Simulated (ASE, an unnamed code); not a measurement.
# AlP(110)/C(100) interface (210 atoms): geometry optimisation

How does AlP(110)/C(100) interface (210 atoms) relax, and what do bonds, charges and levels look like afterwards?

Main program and level: unnamed code; Kohn-Sham DFT, revPBE, PAW (set soft_2), plane waves.

Report form: the programs' logs are mostly left out.

## Step 1: The structure

The cell holds 210 atoms: 24 Al, 24 P and 162 C. Its edges and angles: a = 12.836 Å, b = 13.482 Å, c = 22.293 Å, α = 90.0°, β = 90.0°, γ = 100.3°. It derives from AlP and C. Zinc-blende AlP(110), 3 repeat layers, 8 surface cells, strained +0.19 and +0.75 %; diamond-structure C(100), 3 layers, 27 cells, -0.19 and -0.74 %; outer planes 1.97 Å apart, 12 Å of vacuum above; not relaxed, displaced by a Gaussian of 0.02 Å. Regions: AlP, 48 atoms (24 Al and 24 P); C, 162 atoms (162 C). Vacuum lies along c.

Before any run, some limits are plain. The host structure and its lattice constant were typed by rule, without a check against the phase diagram. The main run has no spin polarisation, so any moments at edges, vacancies or dangling bonds can't form in it. The Brillouin zone is sampled at Γ only, in a cell whose shortest periodic width is 13 Å.

## Step 2: Single point at the start

A single point comes first, to see the forces before anything moves.

The input, input.yaml:

```yaml
crystal:
  lattice:
    - [12.8364, 0.0, 0.0]
    - [-2.40095, 13.26659, 0.0]
    - [0.0, 0.0, 22.29349]
  atoms:
    - { symbol: Al, position: [0.00088, 5.0e-05, 0.26899] }
    - { symbol: P, position: [0.06172, 0.34261, 0.2703] }
    - { symbol: Al, position: [0.99935, 0.25206, 0.35543] }
    - { symbol: P, position: [0.05993, 0.09299, 0.35522] }
    - { symbol: Al, position: [0.00017, 0.00144, 0.44243] }
    - { symbol: P, position: [0.06417, 0.34734, 0.44096] }
    - { symbol: Al, position: [0.00113, 0.50095, 0.26793] }
    - { symbol: P, position: [0.06494, 0.84303, 0.26851] }
    - { symbol: Al, position: [0.00153, 0.75274, 0.35564] }
    - { symbol: P, position: [0.06352, 0.59684, 0.35393] }
    - { symbol: Al, position: [0.00301, 0.49945, 0.44259] }
    - { symbol: P, position: [0.06182, 0.84379, 0.44158] }
    - { symbol: Al, position: [0.24982, 0.37589, 0.26794] }
    - { symbol: P, position: [0.3132, 0.71917, 0.26942] }
    - { symbol: Al, position: [0.25281, 0.62376, 0.3554] }
    - { symbol: P, position: [0.31407, 0.47163, 0.35696] }
    - { symbol: Al, position: [0.2527, 0.37554, 0.44133] }
    - { symbol: P, position: [0.31426, 0.71774, 0.44137] }
    - { symbol: Al, position: [0.24944, 0.87685, 0.26857] }
    - { symbol: P, position: [0.31172, 0.21711, 0.26836] }
    - { symbol: Al, position: [0.25, 0.12511, 0.35476] }
    - { symbol: P, position: [0.31136, 0.96908, 0.35649] }
    - { symbol: Al, position: [0.25204, 0.87626, 0.44277] }
    - { symbol: P, position: [0.31545, 0.22158, 0.44324] }
    - { symbol: Al, position: [0.50502, 0.25345, 0.26811] }
    - { symbol: P, position: [0.56193, 0.59416, 0.26819] }
    - { symbol: Al, position: [0.50072, 0.50082, 0.35617] }
    - { symbol: P, position: [0.56372, 0.34576, 0.35692] }
    - { symbol: Al, position: [0.50095, 0.25222, 0.44075] }
    - { symbol: P, position: [0.56306, 0.59459, 0.44083] }
    - { symbol: Al, position: [0.49908, 0.75114, 0.27001] }
    - { symbol: P, position: [0.56251, 0.09289, 0.26845] }
    [... 172 atom lines left out ...]
    - { symbol: C, position: [0.15674, 0.26552, 0.52902] }
    - { symbol: C, position: [0.98922, 0.10159, 0.57052] }
    - { symbol: C, position: [0.0276, 0.19145, 0.61151] }
    - { symbol: C, position: [0.11843, 0.17003, 0.65144] }
    - { symbol: C, position: [0.08295, 0.07975, 0.69043] }
    - { symbol: C, position: [0.06575, 0.282, 0.73017] }
kpoints:
  mp_grid: { grid: [1, 1, 1] }
hamiltonian:
  xc: revpbe
scf:
  occupations: { method: fermi_dirac, width: 0.05 }
output:
  forces: true
  populations: true
  dos:
    method: { smearing: { sigma: 0.15 } }
    de: 0.1
    projected:
      site_lists:
        Al: [Al]
        C: [C]
        P: [P]
        AlP: [0, 1, 2, 3, 4, 5, 6, 7, 8, 9, 10, 11, 12, 13, 14, 15, 16, 17, 18, 19, 20, 21, 22, 23, 24, 25, 26, 27, 28, 29, 30, 31, 32, 33, 34, 35, 36, 37, 38, 39, 40, 41, 42, 43, 44, 45, 46, 47]
  eigenvalues: true
```

On the command line:

```
> dft run input.yaml --threads 4 --pin off --max-ram 8192MiB --backend cpu --events-out ev --progress --plain --runs-dir out
```

Run time: 66 s. Hardware: 4 threads of Intel Xeon 6975P-C (Granite Rapids), shared host; peak memory 5.6 GiB.

Numbers from this run:

| Item | Value |
| --- | --- |
| free energy | -71770.2384 eV |
| free energy per atom | -341.7630 eV/atom |
| SCF cycles | 15 |
| r.m.s. force component | 1.214 eV/Å |
| longest force | 4.611 eV/Å |
| Fermi energy | 1.812 eV |
| levels partly filled by over 2 per cent | 8 |
| spilling of the projection | 0.007011 |

The r.m.s. force component of 1.2 eV/Å sets the starting point.

Neighbours are counted within 1.85 Å (C-C), 2.62 Å (C-Al), 2.23 Å (C-P), 2.83 Å (Al-P).

Length of the force by element and coordination:

```csv
element,coordination,atoms,mean length of the force (eV/Å),spread,least,most
Al,all,24,1.48,0.746,0.260,2.61
Al,3,8,2.04,0.103,1.90,2.21
Al,4,14,1.07,0.709,0.260,2.56
Al,5,2,2.16,0.442,1.72,2.61
C,all,162,2.04,0.868,0.297,4.61
C,2,40,2.02,0.444,0.943,2.74
C,3,14,1.59,0.787,0.297,3.01
C,4,108,2.11,0.973,0.330,4.61
P,all,24,1.57,0.570,0.586,3.19
P,3,12,1.64,0.404,1.23,2.87
P,4,12,1.50,0.691,0.586,3.19
```

## Step 3: Relaxation

The atoms are relaxed in the fixed cell, aiming at the force tolerance of the input.

input.yaml, the sections that differ from step 2:

```yaml
output:
  forces: true
relax:
  f_tol: 0.03
  max_steps: 91
# crystal, kpoints, hamiltonian, scf: as in step 2
```

Elapsed: 19 min, on 4 threads; peak memory 5.6 GiB; 71 min of CPU time.

The steps of the relaxation (22 of 39):

```csv
step,energy less that of the first step (eV),largest force component (eV/Å)
1,0.0000,4.3201
3,-21.2436,1.4418
5,-34.3179,2.9973
6,-42.1134,4.2848
8,-58.2610,11.2105
10,-65.3569,9.4446
12,-69.4656,2.4892
14,-70.9883,7.1093
15,-71.2323,0.7492
17,-71.5720,0.2520
19,-71.6191,0.2604
21,-71.6528,0.1411
23,-71.6783,0.1688
25,-71.7781,0.2606
26,-71.7639,0.7726
28,-71.8394,0.1681
30,-71.8684,0.1652
32,-71.9644,0.4543
34,-72.3570,0.6442
35,-72.5103,0.4165
37,-72.5665,0.0985
39,-72.5697,0.0207
```

Relaxation step 26 was tried and not accepted.

The atoms that moved most (Å):

```csv
atom,dx,dy,dz,length
Al41,-0.734,-0.962,0.601,1.351
P36,-0.881,-0.313,0.582,1.101
Al5,-0.420,0.928,0.403,1.095
Al23,-0.623,0.870,0.179,1.085
Al29,0.396,0.858,0.485,1.062
Al17,0.725,0.523,0.454,1.003
Al1,-0.267,-0.454,0.781,0.942
Al37,-0.186,-0.274,0.880,0.940
```

The relaxation changed the energy by -346 meV/atom, and atoms moved by 0.42 Å r.m.s., 1.4 Å at most.

## Step 4: Local order after relaxation

Bonds before and after, by the cutoffs listed below:

```csv
pair,bonds before,bonds after,mean before (Å),mean after (Å),spread before (Å),spread after (Å)
C-C,270,293,1.542,1.544,0.027,0.057
C-Al,6,14,2.142,2.047,0.077,0.044
C-P,4,12,2.104,1.975,0.086,0.118
Al-P,80,75,2.372,2.382,0.033,0.075
```

Normalised to the volume that the atoms fill. g(r), total and by pair (bins of 0.2 Å):

```csv
r (Å),total,C-C,C-Al,C-P,Al-Al,Al-P,P-P
1.30,0.22,0.37,0.00,0.00,0.00,0.00,0.00
1.50,3.91,6.56,0.00,0.00,0.00,0.00,0.00
1.70,0.56,0.92,0.00,0.07,0.00,0.00,0.00
1.90,0.10,0.00,0.17,0.41,0.00,0.00,0.00
2.10,0.17,0.07,0.56,0.19,0.00,0.00,0.00
2.30,1.30,1.55,0.00,0.00,0.00,14.46,0.00
2.50,2.95,4.72,0.07,0.04,0.00,4.33,0.00
2.70,1.24,2.02,0.11,0.03,0.00,0.41,0.00
2.90,1.61,2.41,0.41,0.57,0.00,0.00,0.00
3.10,0.97,1.42,0.42,0.22,0.29,0.16,0.31
3.30,0.41,0.34,0.36,0.35,4.56,0.39,0.79
3.50,0.98,1.38,0.32,0.34,1.47,0.59,0.96
3.70,0.90,1.18,0.23,0.30,3.83,0.85,2.93
3.90,1.45,1.98,0.21,0.28,5.51,0.67,6.86
4.10,0.72,0.77,0.37,0.42,2.08,1.61,4.15
4.30,1.29,1.80,0.45,0.48,0.63,1.41,1.10
4.50,1.34,1.88,0.46,0.40,0.70,2.06,0.43
4.70,1.11,1.47,0.42,0.39,0.53,2.90,0.52
4.90,0.78,1.01,0.46,0.32,0.36,1.08,0.36
5.10,0.86,1.16,0.35,0.39,0.89,0.83,0.34
5.30,0.98,1.31,0.44,0.51,0.72,0.67,0.82
5.50,0.80,0.89,0.60,0.60,1.06,1.25,0.86
5.70,1.19,1.56,0.65,0.56,0.80,0.90,0.54
5.90,0.66,0.68,0.59,0.52,0.93,1.46,0.50
6.10,0.60,0.61,0.57,0.47,0.47,1.49,0.55
6.30,0.91,1.12,0.56,0.56,1.10,0.59,0.81
6.50,0.80,0.90,0.58,0.56,1.85,0.55,1.45
6.70,1.12,1.40,0.68,0.56,1.69,0.78,2.57
```

Bonds by pair of elements; cutoffs follow the first minimum of g(r), held within bounds set by covalent radii, and pairs that aren't listed don't count as bonded:

```csv
pair A-B,cutoff (Å),bonds,mean length (Å),spread (Å),shortest (Å),B about A,A about B
C-C,1.85,293,1.54,0.057,1.38,3.62,3.62
C-Al,2.3,14,2.05,0.044,1.94,0.086,0.583
C-P,2.23,12,1.98,0.118,1.78,0.074,0.5
Al-P,2.88,75,2.38,0.075,2.26,3.12,3.12
```

How many atoms have how many bonded neighbours:

```csv
element,mean,2,3,4,5
Al,3.71,0,8,15,1
C,3.78,3,30,129,0
P,3.62,0,9,15,0
```

Bond angles, per cent of each kind in bins of 5°:

```csv
angle (°),C-C-C,P-Al-P,Al-P-Al,Al-C-C,C-C-P
60–65,0.0,0.0,0.0,2.5,0.0
65–70,0.0,0.0,0.0,2.5,0.0
70–75,0.0,1.2,0.0,0.0,0.0
75–80,0.0,0.0,0.0,0.0,0.0
80–85,0.0,1.2,0.0,10.0,3.1
85–90,0.0,2.3,17.6,0.0,3.1
90–95,6.3,4.7,11.8,2.5,0.0
95–100,5.0,2.3,2.4,5.0,0.0
100–105,12.0,12.8,14.1,15.0,18.8
105–110,30.1,17.4,10.6,10.0,31.2
110–115,29.2,18.6,20.0,15.0,3.1
115–120,12.2,15.1,9.4,7.5,9.4
120–125,4.3,12.8,9.4,5.0,6.2
125–130,0.9,8.1,2.4,2.5,3.1
130–135,0.0,1.2,1.2,2.5,6.2
135–140,0.0,1.2,1.2,12.5,15.6
140–145,0.0,0.0,0.0,7.5,0.0
145–150,0.0,0.0,0.0,0.0,0.0
150–155,0.0,1.2,0.0,0.0,0.0
```

Bond angles (no mean is given where the spread exceeds 20°):

```csv
angle,count,mean (°),spread (°)
C-C-C,794,109,7.2
P-Al-P,86,112,11.8
Al-P-Al,85,106,12.5
Al-C-C,40,111,19.8
C-C-P,32,114,14.3
```

Bond length by coordination (bonds to H left out):

```csv
element,coordination,atoms,mean bond length (Å)
Al,3,8,2.33
Al,4,15,2.33
Al,5,1,2.35
C,2,3,1.46
C,3,30,1.50
C,4,129,1.58
P,3,9,2.34
P,4,15,2.32
```

With the cutoffs above, 62 % of Al atoms have 4, 80 % of C atoms have 4 and 62 % of P atoms have 4 bonded neighbours. The C-C-C angle averages 109° with a spread of 7°.

(Continued in part 2 of 2.)

[Logs are printed without paths, hosts, clocks, repeated set-up lines and the standing remarks that a program may print on its own settings, such as how far it seeks lower states.]

[Hosts, paths, dates, database ids (printed as entryN), source tags and the programs' standing remarks are cut or masked in the printed files.]
